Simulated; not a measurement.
**Fe wire along [100], 2 atoms a period: bands by functional and under strain**

Wanted: the relaxed geometry and the bands of the Fe wire along [100], 2 atoms a period.

Calculated with an electronic-structure code; DFT PBE, plane waves, PAW; relaxation of a wire's period, in the first sound run; inputs show where later runs differ.

### Step 1. The structure

The cell holds 2 atoms: 2 Fe. Its edges and angles: a = 8.215 Å, b = 8.215 Å, c = 2.830 Å, α = 90.0°, β = 90.0°, γ = 90.0°. Vacuum lies along a and b. The structure's axis is c.

### Step 2. Relaxation of atoms and period

Band widths follow the bond lengths, so the wire is relaxed first. The atoms and the third cell vector are free; the box across stays fixed as vacuum. Moments are seeded so that a magnetic state can form if it lies lower. A Fermi-Dirac smearing is set since the result may be a metal. The pressure printed is a third of the stress's trace over the whole box, vacuum included; only the stress along the axis is relaxed.

File input.yaml:

```yaml
crystal:
  lattice:
    - [8.215, 0.0, 0.0]
    - [0.0, 8.215, 0.0]
    - [0.0, 0.0, 2.83]
  atoms:
    - { symbol: Fe, position: [0.413877054, 0.413877054, 0.0], spin: 2.4 }
    - { symbol: Fe, position: [0.586122946, 0.586122946, 0.5], spin: 2.4 }
magnetization:
  spin_polarized: true
kpoints:
  mp_grid: { grid: [1, 1, 29] }
scf:
  occupations: { method: fermi_dirac, width: 0.05 }
hamiltonian:
  xc: pbe
relax:
  cell: { fix: [a, b, alpha, beta, gamma] }
  max_steps: 60
```

The run is started by

```bash
$ dft run input.yaml --threads 8 --pin off --max-ram 16384MiB --backend cpu --events-out ev --progress --plain --runs-dir out
```

Numbers of over 12 decimals in the logs are rounded to 6 here.

What it wrote:

```text
Engine: dft, aarch64-unknown-linux-gnu
Pseudopotentials: kind: paw
Pseudopotential: Fe, paw, valence charge 16, recommended cutoff 420 eV (normal), Fe.paw
Functional definition: PBE
  parameter kappa = 0.804
  parameter beta = 0.066725
  exchange = pbe_x(kappa = kappa, mu = beta*pi^2/3)
  correlation = pbe_c(beta = beta)
Crystal: 2 atoms, lattice volume = 190.986 Å³
Basis set: ecut = 420 eV, 3761 PW (Γ), exchange–correlation on 120×120×40 points (8 copies of the dense FFT grid, shifted against one another)
Bands: 23, of which v1, the nominal top of the filled ones, is band 16 counted from 1 (15 counted from 0)
Symmetry: 8 space group operations
Space group: Cmcm (ITA 63), of the structure as read, at distance tolerance 5.8e-5 Å
Magnetic group: BNS 63.457 (UNI 555), of the structure as read, at distance tolerance 5.8e-5 Å
k-points: 15 of 29
Non-local potential: Fe, projectors of the file, l = 0: 3, l = 1: 2, l = 2: 3, l = 3: 1
PAW form: soft (Blöchl's): semilocal exchange-correlation on the pseudo side does not see the compensation charge
PAW one-centre angular grid: Fe, 590 points (default); XC on 64 Gauss nodes
Initial density: superposition of atomic densities (neutral atoms: chi_scale 0, normalization atom)
Starting moments: Σ|m| = 4.8 μB on 2 of 2 sites
Initial wavefunctions: pseudopotential atomic-orbital guess
Functional: x = pbe(κ = 0.804, μ = 0.219515), c = pbe(β = 0.066725)
SCF iter   1: F=—  HF=-8954.182810 eV  |F-HF|=—  |Δ(HF+E_count)|=         —  Δρ=4.16e-2 (↑4.16e-2 ↓2.22e-2)  dr2=5.18e0  dr2_m=1.46e0  M=5.858 μB ∫|m|=5.929 μB  β_m=0.30  ethr=3.10e-3  ⟨swp⟩=6.2  Hψ=3258  notcnv=0
Mixer restart at iter 1: flushing history
preconditioner: auto → LDOS  [metal: Δε(μ)=0.016 eV  Ē_g=3.825 eV  σ=0.050 eV  W_gap=0.08  n_scr=20 (ndim 8)  ℏωp=10.7 eV  f_vac=0.636  D(μ)=3.18/eV (n_scr^D=20)]
spin=Collinear: LDOS preconditioning applied to the charge; magnetization (m = ρ↑ − ρ↓) channel mixes plain (no charge-response kernel on spin).
SCF iter   2: F=—  HF=-8954.638597 eV  |F-HF|=—  |Δ(HF+E_count)|=   4.56e-1  Δρ=2.84e-2 (↑2.84e-2 ↓2.17e-2)  dr2=1.24e0  dr2_m=1.02e0  M=6.229 μB ∫|m|=6.323 μB  β_m=0.54  ethr=3.10e-3  ⟨swp⟩=2.7  Hψ=1416  notcnv=0  defer=2
SCF iter   3: F=—  HF=-8955.831584 eV  |F-HF|=—  |Δ(HF+E_count)|=    1.19e0  Δρ=9.71e-3 (↑9.71e-3 ↓8.21e-3)  dr2=2.64e-2  dr2_m=1.36e-1  M=6.570 μB ∫|m|=6.781 μB  β_m=0.70  ethr=3.10e-3  ⟨swp⟩=3.0  Hψ=1246  notcnv=0  defer=2
SCF iter   4: F=—  HF=-8955.996472 eV  |F-HF|=—  |Δ(HF+E_count)|=         —  Δρ=3.55e-3 (↑2.33e-3 ↓3.55e-3)  dr2=4.73e-2  dr2_m=1.25e-3  M=6.638 μB ∫|m|=6.961 μB  β_m=0.70  ethr=8.24e-5  ⟨swp⟩=2.9  Hψ=1764  notcnv=0  defer=3
Mixer restart at iter 4: flushing history
SCF iter   5: F=—  HF=-8956.002810 eV  |F-HF|=—  |Δ(HF+E_count)|=   6.34e-3  Δρ=3.10e-3 (↑3.10e-3 ↓1.59e-3)  dr2=2.42e-2  dr2_m=1.10e-3  M=6.635 μB ∫|m|=6.962 μB  β_m=0.55  ethr=8.24e-5  ⟨swp⟩=2.0  Hψ=1399  notcnv=0  defer=5
SCF iter   6: F=—  HF=-8955.993442 eV  |F-HF|=—  |Δ(HF+E_count)|=   9.37e-3  Δρ=6.90e-4 (↑4.78e-4 ↓6.90e-4)  dr2=4.20e-4  dr2_m=5.19e-4  M=6.642 μB ∫|m|=6.978 μB  β_m=0.78  ethr=7.55e-5  ⟨swp⟩=2.5  Hψ=1401  notcnv=0  defer=5
SCF iter   7: F=—  HF=-8955.995002 eV  |F-HF|=—  |Δ(HF+E_count)|=   1.56e-3  Δρ=1.09e-4 (↑1.09e-4 ↓5.63e-5)  dr2=6.10e-5  dr2_m=2.77e-6  M=6.649 μB ∫|m|=7.002 μB  β_m=0.78  ethr=1.31e-6  ⟨swp⟩=2.4  Hψ=1278  notcnv=0  defer=5
SCF iter   8: F=—  HF=-8955.994997 eV  |F-HF|=—  |Δ(HF+E_count)|=   5.24e-6  Δρ=3.79e-5 (↑3.79e-5 ↓3.27e-5)  dr2=1.21e-5  dr2_m=9.01e-7  M=6.651 μB ∫|m|=7.003 μB  β_m=0.68  ethr=1.90e-7  ⟨swp⟩=2.0  Hψ=943  notcnv=0  defer=5
SCF iter   9: F=—  HF=-8955.994995 eV  |F-HF|=—  |Δ(HF+E_count)|=   2.30e-6  Δρ=6.82e-6 (↑6.61e-6 ↓6.82e-6)  dr2=7.55e-8  dr2_m=4.31e-8  M=6.650 μB ∫|m|=7.003 μB  β_m=0.82  ethr=3.79e-8  ⟨swp⟩=2.0  Hψ=1004  notcnv=0  defer=5
SCF iter  10: F=-8955.994995 eV  HF=-8955.994995 eV  |F-HF|=1.37e-8  |Δ(HF+E_count)|=   6.07e-7  Δρ=2.04e-6 (↑2.02e-6 ↓2.04e-6)  dr2=8.15e-9  dr2_m=4.88e-9  M=6.650 μB ∫|m|=7.003 μB  ethr=2.36e-10  ⟨swp⟩=2.1  Hψ=2286  notcnv=0
SCF 1 converged in 10 iterations: F = -8955.994995 eV  dr2 = 8.15e-9
  greatest PAW one-centre occupation: 1.004 electrons in one spin orbital (limit 2), on the Fe atom at site 1 (counted from 0), in its partial waves of l = 1
relax step   1: F+E_penalty+E_count = -8955.99499527 eV  Δ(F+E_penalty+E_count) = +0.000e0 eV  max|allowed force component| = 1.187e0 eV/Å  Δτ_max = 0.0000 Å  P = -2.314 GPa  Ω = 190.986 Å³  fix = [a, b, alpha, beta, gamma]  reactions: a -1.406, b -1.406 GPa; gamma +1.443 GPa/rad  (10 SCF iters, dr2 threshold 1.00e-7 eV, accepted)
Crystal: 2 atoms, lattice volume = 181.544 Å³
Basis set: ecut = 420 eV, 3585 PW (Γ), exchange–correlation on 120×120×40 points (8 copies of the dense FFT grid, shifted against one another)
Initial density: handed on by an earlier stage of this run
Starting moments: Σ|m| = 4.8 μB on 2 of 2 sites; this step starts from the density that it was given
Initial wavefunctions: those handed on with the density
iter 1 solved again at ethr=2.79e-4 eV; its pass at ethr=3.10e-3 eV (dr2=8.92e-2 eV) is discarded
SCF iter   1: F=—  HF=-8956.334529 eV  |F-HF|=—  |Δ(HF+E_count)|=         —  Δρ=7.44e-3 (↑6.53e-3 ↓7.44e-3)  dr2=9.04e-2  dr2_m=6.69e-2  M=6.525 μB ∫|m|=6.827 μB  β_m=0.30  ethr=2.79e-4  ⟨swp⟩=1.7  Hψ=4228  notcnv=0
preconditioner: auto → LDOS  [metal: Δε(μ)=0.054 eV  Ē_g=4.483 eV  σ=0.050 eV  W_gap=0.25  n_scr=20 (ndim 8)  ℏωp=11.0 eV  f_vac=0.671  D(μ)=2.46/eV (n_scr^D=12)]
spin=Collinear: LDOS preconditioning applied to the charge; magnetization (m = ρ↑ − ρ↓) channel mixes plain (no charge-response kernel on spin).
SCF iter   2: F=—  HF=-8956.325231 eV  |F-HF|=—  |Δ(HF+E_count)|=   9.30e-3  Δρ=5.36e-3 (↑4.09e-3 ↓5.36e-3)  dr2=1.51e-2  dr2_m=3.40e-2  M=6.541 μB ∫|m|=6.838 μB  β_m=0.48  ethr=2.79e-4  ⟨swp⟩=2.1  Hψ=1103  notcnv=0
SCF iter   3: F=—  HF=-8956.341732 eV  |F-HF|=—  |Δ(HF+E_count)|=   1.65e-2  Δρ=1.60e-3 (↑1.60e-3 ↓1.56e-3)  dr2=8.92e-4  dr2_m=3.73e-3  M=6.546 μB ∫|m|=6.843 μB  β_m=0.56  ethr=4.72e-5  ⟨swp⟩=2.1  Hψ=1143  notcnv=0
SCF iter   4: F=—  HF=-8956.344209 eV  |F-HF|=—  |Δ(HF+E_count)|=   2.48e-3  Δρ=6.51e-4 (↑3.12e-4 ↓6.51e-4)  dr2=2.24e-4  dr2_m=3.40e-4  M=6.535 μB ∫|m|=6.832 μB  β_m=0.66  ethr=2.79e-6  ⟨swp⟩=2.0  Hψ=1396  notcnv=0
SCF iter   5: F=—  HF=-8956.344529 eV  |F-HF|=—  |Δ(HF+E_count)|=   3.20e-4  Δρ=2.61e-4 (↑2.61e-4 ↓1.53e-4)  dr2=3.34e-5  dr2_m=6.26e-5  M=6.535 μB ∫|m|=6.832 μB  β_m=0.81  ethr=7.01e-7  ⟨swp⟩=2.5  Hψ=1339  notcnv=0
[...]
SCF iter   5: F=—  HF=-8956.446892 eV  |F-HF|=—  |Δ(HF+E_count)|=   1.98e-4  Δρ=1.88e-4 (↑1.88e-4 ↓1.30e-4)  dr2=2.03e-5  dr2_m=3.16e-5  M=6.337 μB ∫|m|=6.590 μB  β_m=0.74  ethr=9.30e-7  ⟨swp⟩=3.0  Hψ=1504  notcnv=0
SCF iter   6: F=—  HF=-8956.446908 eV  |F-HF|=—  |Δ(HF+E_count)|=   1.64e-5  Δρ=4.83e-5 (↑2.49e-5 ↓4.83e-5)  dr2=7.77e-7  dr2_m=1.94e-6  M=6.336 μB ∫|m|=6.589 μB  β_m=0.78  ethr=6.33e-8  ⟨swp⟩=2.2  Hψ=1289  notcnv=0
SCF iter   7: F=—  HF=-8956.446910 eV  |F-HF|=—  |Δ(HF+E_count)|=   1.10e-6  Δρ=1.01e-5 (↑1.01e-5 ↓5.39e-6)  dr2=1.03e-7  dr2_m=6.96e-8  M=6.336 μB ∫|m|=6.589 μB  β_m=0.89  ethr=2.43e-9  ⟨swp⟩=2.2  Hψ=1204  notcnv=0
SCF iter   8: F=-8956.446910 eV  HF=-8956.446910 eV  |F-HF|=5.37e-9  |Δ(HF+E_count)|=   1.12e-7  Δρ=1.99e-6 (↑1.99e-6 ↓1.17e-6)  dr2=7.27e-9  dr2_m=1.32e-9  M=6.337 μB ∫|m|=6.589 μB  ethr=3.22e-10  ⟨swp⟩=3.1  Hψ=2675  notcnv=0
SCF 3 converged in 8 iterations: F = -8956.446910 eV  dr2 = 7.27e-9
relax step   3: F+E_penalty+E_count = -8956.44690965 eV  Δ(F+E_penalty+E_count) = -1.023e-1 eV  max|allowed force component| = 3.801e-1 eV/Å  Δτ_max = 0.0451 Å  P = +0.262 GPa  Ω = 172.395 Å³  energy of the carried Pulay correction = +1.309e-3 eV  fix = [a, b, alpha, beta, gamma]  reactions: a +0.428, b +0.428 GPa; gamma -0.422 GPa/rad  (8 SCF iters, dr2 threshold 2.00e-7 eV, accepted)
[...]
relax step   4: F+E_penalty+E_count = -8956.46198632 eV  Δ(F+E_penalty+E_count) = -1.508e-2 eV  max|allowed force component| = 2.217e-3 eV/Å  Δτ_max = 0.0279 Å  P = -0.029 GPa  Ω = 170.529 Å³  energy of the carried Pulay correction = +1.447e-3 eV  fix = [a, b, alpha, beta, gamma]  reactions: a -0.021, b -0.021 GPa; gamma +0.031 GPa/rad  (7 SCF iters, dr2 threshold 2.00e-7 eV, accepted)
Basis set: ecut = 420 eV, 3337 PW (Γ), exchange–correlation on 120×120×36 points (8 copies of the dense FFT grid, shifted against one another)
Initial wavefunctions: pseudopotential atomic-orbital guess (no wavefunctions were taken with the density)
iter 1 solved again at ethr=1.49e-6 eV; its pass at ethr=3.10e-3 eV (dr2=4.78e-4 eV) is discarded
SCF iter   1: F=—  HF=-8956.460086 eV  |F-HF|=—  |Δ(HF+E_count)|=         —  Δρ=1.01e-4 (↑8.94e-5 ↓1.01e-4)  dr2=3.53e-5  dr2_m=8.51e-7  M=6.348 μB ∫|m|=6.604 μB  β_m=0.65  ethr=1.49e-6  ⟨swp⟩=3.0  Hψ=4925  notcnv=0
preconditioner: auto → LDOS  [metal: Δε(μ)=0.076 eV  Ē_g=4.702 eV  σ=0.050 eV  W_gap=0.34  n_scr=8 (ndim 8)  ℏωp=11.4 eV  f_vac=0.678  D(μ)=1.52/eV (n_scr^D=8)]
spin=Collinear: LDOS preconditioning applied to the charge; magnetization (m = ρ↑ − ρ↓) channel mixes plain (no charge-response kernel on spin).
SCF iter   2: F=—  HF=-8956.460087 eV  |F-HF|=—  |Δ(HF+E_count)|=   7.25e-7  Δρ=6.25e-5 (↑6.25e-5 ↓3.89e-5)  dr2=1.36e-5  dr2_m=3.88e-7  M=6.347 μB ∫|m|=6.604 μB  β_m=0.61  ethr=1.10e-7  ⟨swp⟩=2.5  Hψ=1022  notcnv=0
SCF iter   3: F=—  HF=-8956.460087 eV  |F-HF|=—  |Δ(HF+E_count)|=   1.06e-7  Δρ=2.31e-5 (↑1.79e-5 ↓2.31e-5)  dr2=1.37e-6  dr2_m=4.73e-8  M=6.347 μB ∫|m|=6.603 μB  β_m=0.57  ethr=4.24e-8  ⟨swp⟩=2.2  Hψ=894  notcnv=0
SCF iter   4: F=—  HF=-8956.460088 eV  |F-HF|=—  |Δ(HF+E_count)|=   8.54e-7  Δρ=1.53e-5 (↑1.53e-5 ↓7.20e-6)  dr2=5.01e-7  dr2_m=8.60e-8  M=6.347 μB ∫|m|=6.603 μB  β_m=0.57  ethr=4.29e-9  ⟨swp⟩=2.2  Hψ=1174  notcnv=0
SCF iter   5: F=—  HF=-8956.460088 eV  |F-HF|=—  |Δ(HF+E_count)|=   1.19e-7  Δρ=6.87e-6 (↑6.87e-6 ↓3.57e-6)  dr2=1.22e-7  dr2_m=2.03e-8  M=6.347 μB ∫|m|=6.603 μB  β_m=0.57  ethr=1.57e-9  ⟨swp⟩=1.9  Hψ=940  notcnv=0
SCF iter   6: F=—  HF=-8956.460088 eV  |F-HF|=—  |Δ(HF+E_count)|=   6.05e-8  Δρ=1.66e-6 (↑1.66e-6 ↓1.04e-6)  dr2=3.65e-9  dr2_m=1.91e-9  M=6.347 μB ∫|m|=6.603 μB  β_m=0.78  ethr=3.82e-10  ⟨swp⟩=2.0  Hψ=882  notcnv=0
SCF iter   7: F=—  HF=-8956.460088 eV  |F-HF|=—  |Δ(HF+E_count)|=   2.24e-8  Δρ=4.01e-7 (↑4.01e-7 ↓1.89e-7)  dr2=2.48e-10  dr2_m=8.97e-11  M=6.347 μB ∫|m|=6.603 μB  β_m=0.82  ethr=1.14e-11  ⟨swp⟩=2.0  Hψ=937  notcnv=0
SCF iter   8: F=—  HF=-8956.460088 eV  |F-HF|=—  |Δ(HF+E_count)|=   7.98e-9  Δρ=3.46e-8 (↑3.46e-8 ↓2.66e-8)  dr2=1.36e-12  dr2_m=9.83e-13  M=6.347 μB ∫|m|=6.603 μB  β_m=0.91  ethr=1.00e-12  ⟨swp⟩=2.7  Hψ=1038  notcnv=0
SCF iter   9: F=-8956.460088 eV  HF=-8956.460088 eV  |F-HF|=5.46e-12  |Δ(HF+E_count)|=  4.51e-10  Δρ=6.24e-9 (↑5.58e-9 ↓6.24e-9)  dr2=7.86e-14  dr2_m=9.23e-15  M=6.347 μB ∫|m|=6.603 μB  ethr=1.00e-12  ⟨swp⟩=4.0  Hψ=2804  notcnv=0
SCF 5 converged in 9 iterations: F = -8956.460088 eV  dr2 = 7.86e-14
  greatest PAW one-centre occupation: 1.003 electrons in one spin orbital (limit 2), on the Fe atom at site 1 (counted from 0), in its partial waves of l = 1
relax step   5: F+E_penalty+E_count = -8956.46008777 eV  Δ(F+E_penalty+E_count) = +1.899e-3 eV  max|allowed force component| = 1.591e-3 eV/Å  Δτ_max = 0.0000 Å  P = -0.025 GPa  Ω = 170.529 Å³  fix = [a, b, alpha, beta, gamma]  reactions: a -0.017, b -0.017 GPa; gamma +0.029 GPa/rad  stress off target by 4.13e-2 GPa on what of the cell is left free  SCF on the basis re-selected at this cell (its energy is not comparable with the rows above)  (9 SCF iters)
basis re-selected at this cell: Δ(F+E_penalty+E_count) = +1.899e-3 eV, ΔP = +0.004 GPa vs the last step (what re-selecting the basis moved, of the pressure what is left beyond the Pulay correction that the steps carried, after the strain that the cell walked since its last selection, with what the two solves' SCF thresholds leave and, on support functions, any second-order correction that the steps lacked; it is no measure of the basis error at this ecutwfc). The dense FFT grid was sized anew with the basis: this SCF ran on 60×60×18 points, the steps before it on 60×60×20, so part of this shift can come from that change (see relax.cell in the input reference). [rest of the remark cut]
SCF converged after 9 iterations
Magnetization: 6.3470 μB (19.1735 up, 12.8265 down)
Absolute magnetization: 6.6042 μB (∫|ρ↑−ρ↓|, with the PAW one-centre terms)
Spin contamination: 0.0921 ħ² per cell (⟨S²⟩ above its minimum at these occupations)
Per-site moments (μB) at R_I (Å): [(2.802353, 0.923876), (2.802353, 0.923876)]
Free energy (F): -8956.460088 eV
Harris-Foulkes:  -8956.460088 eV  (|F-HF|=5.46e-12)
Internal energy: -8956.447019 eV  (E = F + TS)
E sigma→0 (E₀):  -8956.453553 eV
Entropy (-TS):   -0.013069 eV (-6.535 meV/atom)
Fermi energy:    -0.756048 eV
--- Per-component energies (eV) ---
  E_band       = -1040.801366
  E_kinetic    = 695.856995
  E_local      = -12982.271167  (includes V_loc(G=0)·N_el)
  E_nonlocal   = 452.478637
  E_hartree    = 5851.925273
  E_xc         = -228.789584
  E_vxc        = -293.954020  (∫ρ·V_xc dr)
  E_paw        = -2743.643357  (= ΣΔE_a)
  E_vpaw       = -616.763946  (= ΣTr[D̂ρ^β])
  E_aug_tail   = 0.001600  (compensation charges beyond the density's cutoff)
  E_ewald      = -2.005416
  E_smearing   = -0.013069  (= −TS)
  E_closure    = 0.000000  (closes the sum)
  Σ components = -8956.460088   (vs F -8956.460088, Δ=0.00e0)
--- Forces (eV/Å), atoms counted from 1 ---
  atom   1  Fe     0.00159102     0.00159102     0.00000000
  atom   2  Fe    -0.00159102    -0.00159102     0.00000000
  max |Σ_I F_I| component: 0.00e0 eV/Å
--- Stress (GPa, compression-positive) ---
       -0.016539      -0.028897       0.000000
       -0.028897      -0.016539       0.000000
        0.000000       0.000000      -0.041290
  P = ⅓ Tr σ = -0.0248 GPa (-0.248 kbar)
--- Relaxed structure (4 steps of the walk, 4 accepted, 1 SCFs on fresh bases) ---
  F+E_penalty+E_count = -8956.46008777 eV   max|allowed force component| = 1.591e-3 eV/Å   (the final SCF, on the basis selected at the relaxed cell)
  cell:  # Å, volume = 170.5287 Å³
    - [8.215, 0, 0.0]
    - [0, 8.215, 0.0]
    - [0.0, 0.0, 2.526866]
  atoms:
    - { symbol: Fe, position: [0.420410, 0.420410, 0.0] }
    - { symbol: Fe, position: [0.579590, 0.579590, 0.5] }
```

Elapsed: 8.1 s, on 8 threads of Arm Neoverse V1, shared host; peak memory 0.6 GiB; 52 s of CPU time.

Step by step:

```tsv
step	energy less that of the first step (eV)	largest force component (eV/Å)	pressure (GPa)	volume (Å³)
1	0.0000	1.1866	-2.31	190.99
2	-0.3496	0.5427	-1.27	181.54
3	-0.4519	0.3801	0.26	172.40
4	-0.4670	0.0022	-0.03	170.53
5*	-0.4651	0.0016	-0.02	170.53
```

Relaxation steps marked * repeat the geometry before them on a plane-wave basis chosen anew for their cell, so energy and pressure can jump there.

The run keeps the 8 symmetry operations that it works with, so distortions that break them were not tested.

```tsv
cell as run	before	after	change
c (Å)	2.830	2.527	-10.7 %
```

The atoms that moved most (Å, along periodic axes as changes of fractional coordinates times the final cell, across vacuum about the mean position):

```tsv
atom	dx	dy	dz	length
Fe1	0.054	0.054	0.000	0.076
Fe2	-0.054	-0.054	0.000	0.076
```

The relaxed structure:

```
Fe
1.0
     8.21500    0.00000    0.00000
     0.00000    8.21500    0.00000
     0.00000    0.00000    2.52687
Fe
2
Direct
  0.42041 0.42041 0.00000
  0.57959 0.57959 0.50000
```

Numbers from this step:

```
energy at zero smearing    : -8956.4536 eV
total moment               : 6.347 μB
absolute moment            : 6.604 μB
cell length along the wire : 2.527 Å
```

Site moment by atom:

```tsv
atom	site moment (μB)
Fe1	2.80
Fe2	2.80
```

The cell's length comes to 2.527 Å with an absolute moment of 6.60 μB a cell.

[end of part 1 of 3]

[Logs are printed without paths, hosts, clocks, repeated set-up lines and the standing remarks that a program may print on its own settings, such as how far it seeks lower states.]

[Hosts, paths, dates, database ids (printed as entryN), source tags and the programs' standing remarks are cut or masked in the printed files.]
